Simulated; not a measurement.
# Pb/ZrS2/Y under bias, part 4 of 5

Aim: the current through Pb/ZrS2/Y at finite bias, with the potential solved under that bias. The lower electrode is Pb fcc(111), the upper one Y hcp(0001); the barrier is ZrS2 1T layers (two layers in the relaxed core). In the first transport cell, after relaxation, the nearest pair of electrode and barrier is Pb–S at 3.45 Å, at a slant, too long for a bond, at the lower face and Y–S at 2.66 Å, along the normal, at the upper one. A gap without bonds adds to the barrier. All share a net of side 3.557 Å, which strains the lower electrode by +0.0 %, the upper one by -2.8 % and the barrier by -3.1 %, against typed lattice constants near PBE's. The first steps treat the bulk electrodes alone.

PBE+D3(BJ) DFT, plane waves, PAW files (the session's first sound run).

So far. Step 4 (Relaxation): The largest force component on a free atom ends at 0.021 eV/Å. At one or more of this run's solves the program warned of density in the dipole ramp over its bound, where dipole, forces and levels can be off. Step 5 (Current under bias): All 5 points reached self-consistency. On every other mesh point the currents change by up to 27 %. The leads' potential repeats within 40 meV.

**6. T(E) of the junction**

This step: PBE DFT, plane waves, PAW files; ballistic transmission by layer matching between semi-infinite leads.

System of this step: Pb/ZrS2/Y. The cell holds 25 atoms: 8 Pb, 4 S, 2 Zr and 11 Y. Cell: a = 3.557 Å, b = 3.557 Å, c = 76.255 Å, α = 90.0°, β = 90.0°, γ = 120.0°. Regions: left electrode, 8 atoms (8 Pb); barrier, 6 atoms (4 S and 2 Zr); right electrode, 11 atoms (11 Y). Vacuum lies along c.

The relaxed core is set between ideal electrode layers (this cell holds 6 atomic planes between the electrodes; where that differs from the relaxed slab, whole periods were copied in or cut out without a new relaxation), which the solver continues as semi-infinite leads. A wide energy window on a coarse mesh (12×12) shows where the Fermi level lies against the barrier's bands; the projected density of states shows how far the metals' states reach in.

Input file input.yaml:

```yaml
crystal:
  lattice:
    - [3.557, 0.0, 0.0]
    - [-1.7785, 3.0804523613, 0.0]
    - [0.0, 0.0, 76.2550761016]
  atoms:
    - { symbol: Pb, position: [0.66666667, 0.33333333, 0.0917971676] }
    - { symbol: Pb, position: [0.0, 0.0, 0.1286810225] }
    - { symbol: Pb, position: [0.33333333, 0.66666667, 0.1655648773] }
    - { symbol: Pb, position: [0.66666667, 0.33333333, 0.2024487322] }
    - { symbol: Pb, position: [0.0, 0.0, 0.2393325871] }
    - { symbol: Pb, position: [0.33333333, 0.66666667, 0.2762164419] }
    - { symbol: Pb, position: [0.66666667, 0.33333333, 0.3131002968] }
    - { symbol: Pb, position: [0.0, 0.0, 0.3500501099] }
    - { symbol: S, position: [0.33333333, 0.66666667, 0.3863789294] }
    - { symbol: Zr, position: [0.0, 0.0, 0.4067018216] }
    - { symbol: S, position: [0.66666667, 0.33333333, 0.4261700961] }
    - { symbol: S, position: [0.33333333, 0.66666667, 0.4621761049] }
    - { symbol: Zr, position: [0.0, 0.0, 0.4815153314] }
    - { symbol: S, position: [0.66666667, 0.33333333, 0.5023358899] }
    - { symbol: "Y", position: [0.66666667, 0.33333333, 0.537226338] }
    - { symbol: "Y", position: [0.33333333, 0.66666667, 0.5740986283] }
    - { symbol: "Y", position: [0.66666667, 0.33333333, 0.6112213176] }
    - { symbol: "Y", position: [0.33333333, 0.66666667, 0.648344007] }
    - { symbol: "Y", position: [0.66666667, 0.33333333, 0.6854666963] }
    - { symbol: "Y", position: [0.33333333, 0.66666667, 0.7225893857] }
    - { symbol: "Y", position: [0.66666667, 0.33333333, 0.759712075] }
    - { symbol: "Y", position: [0.33333333, 0.66666667, 0.7968347644] }
    - { symbol: "Y", position: [0.66666667, 0.33333333, 0.8339574537] }
    - { symbol: "Y", position: [0.33333333, 0.66666667, 0.8710801431] }
    - { symbol: "Y", position: [0.66666667, 0.33333333, 0.9082028324] }
kpoints:
  mp_grid: { grid: [12, 12, 1] }
scf:
  occupations: { method: fermi_dirac, width: 0.1 }
  max_iter: 150
hamiltonian:
  xc: pbe
output:
  transmission:
    kmesh: [12, 12]
    e_range: [-3, 3]
    de: 0.1
    leads: [[3, 4], [19, 21]]
  dos: { projected: true, e_range: [-6, 5], de: 0.05 }
  write_potential: true
  write_density: true
  volumetric_format: npy
```

Launch:

```
dft run input.yaml --threads 4 --pin off --max-ram 16384MiB --backend cpu --events-out ev --progress --plain --runs-dir out
```

Numbers of over 12 decimals in the logs are rounded to 6 here.

Output:

```text
[...]
Crystal: 25 atoms, lattice volume = 835.540 Å³
Basis set: ecut = 420 eV, 16125 PW (Γ)
Bands: 169, of which v1, the nominal top of the filled ones, is band 141 counted from 1 (140 counted from 0)
Symmetry: 6 space group operations
[...]
k-points: 19 of 144 (time reversal used)
[...]
SCF iter   1: F=—  HF=-149573.206738 eV  |F-HF|=—  |Δ(HF+E_count)|=         —  Δρ=1.51e-2  dr2=1.36e3  ethr=1.77e-3  ⟨swp⟩=8.1  Hψ=13391  notcnv=0
[...]
SCF iter  10: F=-149571.272507 eV  HF=-149571.272507 eV  |F-HF|=5.00e-8  |Δ(HF+E_count)|=   8.70e-9  Δρ=1.16e-6  dr2=6.51e-8  ethr=3.56e-11  ⟨swp⟩=7.4  Hψ=10163  notcnv=0
SCF 1 converged in 10 iterations: F = -149571.272507 eV  dr2 = 6.51e-8
[...]
transmission: 136 of 1349 steps passed
transmission: 270 of 1349 steps passed
[...]
transmission: 1349 of 1349 steps passed
[...]
SCF converged after 10 iterations
Free energy (F): -149571.272507 eV
[...]
Internal energy: -149570.362163 eV  (E = F + TS)
E sigma→0 (E₀):  -149570.817335 eV
Entropy (-TS):   -0.910344 eV (-36.414 meV/atom)
Fermi energy:    8.175316 eV
[...]
--- Band table (eV; the first three rows and the last of 19) ---
  k-point 0: bands = [... 137 lower, 8.9793, 8.9793, 9.0029, 9.0736, 9.1681, 9.2966, 9.4853, 9.6065, ... 24 higher]
  k-point 1: bands = [... 137 lower, 8.9466, 8.9912, 9.0622, 9.1517, 9.2198, 9.2635, 9.4564, 9.5684, ... 24 higher]
  k-point 2: bands = [... 137 lower, 8.7253, 8.8037, 8.9577, 9.0432, 9.0703, 9.1178, 9.1578, 9.2842, ... 24 higher]
  k-point 18: bands = [... 137 lower, 7.6886, 7.6925, 7.6994, 7.7496, 7.7500, 7.7520, 7.7674, 7.7746, ... 24 higher]
--- Transmission ---
  basis      : 91 plane waves across, 71 finite elements along
  points     : 19, standing for a mesh of 12 x 12
  energies   : 61 from -3.000000 to 3.000000 eV about the Fermi level, 0.100000 eV apart; the leads are filled to 0.000000 eV, and channels, transmission and decay are at 0.000000 eV
  crystal 0  : Pb1, at the sites [3, 4], period 2.8126 Å, over 22.50 Å; its Hamiltonian steps by up to 30.0 meV: too much for a lead, lay more layers or, if its atoms are ordered, name the step of that order
    offset         : up to 0.0000 Å between an atom of the period and one for which it stands
    channels       : 1.381944e0 a spin
    conductance    : none, the energies end too early or step too widely for 300 K: set another output.transmission.e_range or a lower de, or, where they end at an eighth of basis.ecutwfc, a higher one
    slowest decay  : 0.1005 /Å at (0.5000, 0.0000)
  crystal 1  : Y2, at the sites [19, 21], period 5.6616 Å, over 28.31 Å; its Hamiltonian steps by up to 6.2 meV
[...]
channels       : 1.395833e0 a spin
[...]
slowest decay  : 0.1310 /Å at (0.1667, 0.0000)
  junction   : crystal 0 to crystal 1, 17.55 to 53.69 Å
    transmission   : 1.137262e-1 a spin
[...]
```

It took 4.3 min on 4 threads of Arm Neoverse V2, shared host; peak memory 4.7 GiB; 16 min of CPU time.

This step gave:

```yaml
free_energy: -149571.2725 eV
fermi_energy: 8.175 eV
level_to_which_the_leads_are_filled: 0 eV from the Fermi level
transmission_at_the_fermi_level_a_spin_zone_mean: 0.1137
channels_of_the_lower_lead: 1.382
channels_of_the_upper_lead: 1.396
potential_step_in_the_lower_lead: 30 meV
potential_step_in_the_upper_lead: 6.2 meV
```

One spin. Table of transmission, zone mean by energy, zero at the Fermi level:

energy (eV), transmission, zone mean and a bar:
```
    -3.00      0.061 ##########
    -2.70      0.079 ############
    -2.40      0.157 #########################
    -2.30      0.192 ##############################
    -2.10      0.128 ####################
    -1.90      0.075 ############
    -1.60      0.003 #
    -1.30      0.001 
    -1.00      0.000 
    -0.70      0.002 
    -0.40      0.029 #####
    -0.10      0.083 #############
     0.00      0.114 ##################
     0.10      0.129 ####################
     0.40      0.034 #####
     0.70      0.019 ###
     1.00      0.068 ###########
     1.30      0.115 ##################
     1.60      0.058 #########
     1.90      0.106 #################
     2.00      0.132 #####################
     2.10      0.101 ################
     2.30      0.106 #################
     2.40      0.080 ############
     2.70      0.057 #########
     3.00      0.031 #####
```

One spin. Open channels, zone mean against energy, zero at the Fermi level:

```csv
energy (eV),lower lead,upper lead
-3.00,0.757,0.299
-2.70,0.882,0.382
-2.40,1.47,0.424
-2.10,1.42,0.590
-1.90,1.38,0.625
-1.60,0.882,0.771
-1.30,0.924,0.812
-1.00,1.09,0.625
-0.70,1.26,0.660
-0.40,1.26,0.812
-0.10,1.47,1.48
0.00,1.38,1.40
0.10,1.38,1.42
0.40,1.26,0.292
0.70,1.47,0.542
1.00,1.76,0.868
1.30,1.72,1.30
1.60,1.72,1.09
1.90,1.86,0.771
2.10,2.11,1.06
2.40,2.13,1.13
2.70,1.92,0.910
3.00,1.97,1.13
```

Transmission over k1 and k2. At 0.0000 eV from the Fermi level; zeros and values more than six decades under the largest are shown at that floor.

log10 of the mean of each cell; the least values stand at a floor. Values, 12 rows by 12 columns:
```
-0.4 -0.9 -0.7 -2.3 -2.3 -0.7 -0.9 -0.4 -1.4 -3.9 -3.9 -1.4
-2.2 -0.7 -0.6 -0.5 -3.1 -0.5 -0.6 -0.7 -2.2 -3.9 -6.3 -3.9
-4.7 -2.3 -0.5 -0.3 -2.5 -2.5 -0.3 -0.5 -2.3 -4.7 -3.9 -3.9
-2.2 -2.3 -3.1 -2.5 -6.3 -6.3 -6.3 -2.5 -3.1 -2.3 -2.2 -1.4
-0.4 -0.7 -0.5 -2.5 -6.3 -6.3 -6.3 -6.3 -2.5 -0.5 -0.7 -0.4
-6.3 -0.9 -0.6 -0.3 -6.3 -6.3 -6.3 -6.3 -6.3 -0.3 -0.6 -0.9
-0.4 -0.4 -0.7 -0.5 -2.5 -6.3 -6.3 -6.3 -6.3 -2.5 -0.5 -0.7
-2.2 -1.4 -2.2 -2.3 -3.1 -2.5 -6.3 -6.3 -6.3 -2.5 -3.1 -2.3
-4.7 -3.9 -3.9 -4.7 -2.3 -0.5 -0.3 -2.5 -2.5 -0.3 -0.5 -2.3
-2.2 -3.9 -6.3 -3.9 -2.2 -0.7 -0.6 -0.5 -3.1 -0.5 -0.6 -0.7
-0.4 -1.4 -3.9 -3.9 -1.4 -0.4 -0.9 -0.7 -2.3 -2.3 -0.7 -0.9
-6.3 -0.4 -2.2 -4.7 -2.2 -0.4 -6.3 -0.4 -2.2 -4.7 -2.2 -0.4
```
Columns: k1 (b1) from -0.5 to 0.417; rows upwards: k2 (b2) from -0.5 to 0.417.

Open channels of the lower lead over k1 and k2. At 0.0000 eV from the Fermi level.

Values, 12 rows by 12 columns:
```
1.00 1.00 1.00 1.00 1.00 1.00 1.00 1.00 3.00 2.00 2.00 3.00
1.00 1.00 2.00 2.00 2.00 2.00 2.00 1.00 1.00 2.00 3.00 2.00
1.00 1.00 2.00 2.00 1.00 1.00 2.00 2.00 1.00 1.00 2.00 2.00
1.00 1.00 2.00 1.00 1.00 1.00 1.00 1.00 2.00 1.00 1.00 3.00
1.00 1.00 2.00 1.00 1.00 1.00 1.00 1.00 1.00 2.00 1.00 1.00
0.00 1.00 2.00 2.00 1.00 1.00 1.00 1.00 1.00 2.00 2.00 1.00
1.00 1.00 1.00 2.00 1.00 1.00 1.00 1.00 1.00 1.00 2.00 1.00
1.00 3.00 1.00 1.00 2.00 1.00 1.00 1.00 1.00 1.00 2.00 1.00
1.00 2.00 2.00 1.00 1.00 2.00 2.00 1.00 1.00 2.00 2.00 1.00
1.00 2.00 3.00 2.00 1.00 1.00 2.00 2.00 2.00 2.00 2.00 1.00
1.00 3.00 2.00 2.00 3.00 1.00 1.00 1.00 1.00 1.00 1.00 1.00
0.00 1.00 1.00 1.00 1.00 1.00 0.00 1.00 1.00 1.00 1.00 1.00
```
Columns: k1 (b1) from -0.5 to 0.417; rows upwards: k2 (b2) from -0.5 to 0.417.

Open channels of the upper lead over k1 and k2. At 0.0000 eV from the Fermi level.

Ten even steps from '0' (0.00) to '9' (3.00):
```
633663366666
633333336606
663366336666
663600063666
633600006336
933300000333
663360000633
666636000636
666663366336
660663333333
666666336633
966666966666
```
Columns: k1 (b1) from -0.5 to 0.417; rows upwards: k2 (b2) from -0.5 to 0.417.

Projected DOS an atom over height of the atomic layer and energy from the Fermi level. Layers: Pb Pb Pb Pb Pb Pb Pb Pb S Zr S S Zr S Y Y Y Y Y Y Y Y Y Y Y; projections on atoms miss part of the total, and the computed bands can run out at the top of the range; a column is the mean of 2 neighbouring layers, the last of those left over.

Ten even steps from '_' (0.00 states/eV) to '@' (2.60 states/eV), each cell a mean:
```
::......--__::++--------==
::......::__::==--::----@@
::::..::..__::****##****@@
::::::::..__..++******####
........______==========**
........______--======----
::::::::______++==========
::....::______------------
::::::::....__::--------::
--::::::::==....::::::::::
::----..::++::............
::::::..::**::............
........::**::............
__....__++**::____________
________++==**____________
________--..::____________
________--::--____________
________++==--____________
________--==++____________
________::..==____________
__________..--____________
____________..____________
```
Columns: height of the atomic layer (Å) from 8.41 to 69.3 (not evenly spaced); rows upwards: energy from the Fermi level (eV) from -6 to 0.95.

At the Fermi level the transmission is 0.11, as a zone mean for one spin on this coarse mesh. At the Fermi level the layers of this cell's barrier hold from 0.12 to 0.91 states an eV and atom: none is empty there, through tails of the electrodes' states or through bands of its own. In the worse lead the potential repeats within 30 meV, which the program flags as too much for a lead, so G carries that doubt.

(Part 4 of 5 ends here.)

[Logs are printed without paths, hosts, clocks, repeated set-up lines and the standing remarks that a program may print on its own settings, such as how far it seeks lower states.]

[Hosts, paths, dates, database ids (printed as entryN), source tags and the programs' standing remarks are cut or masked in the printed files.]
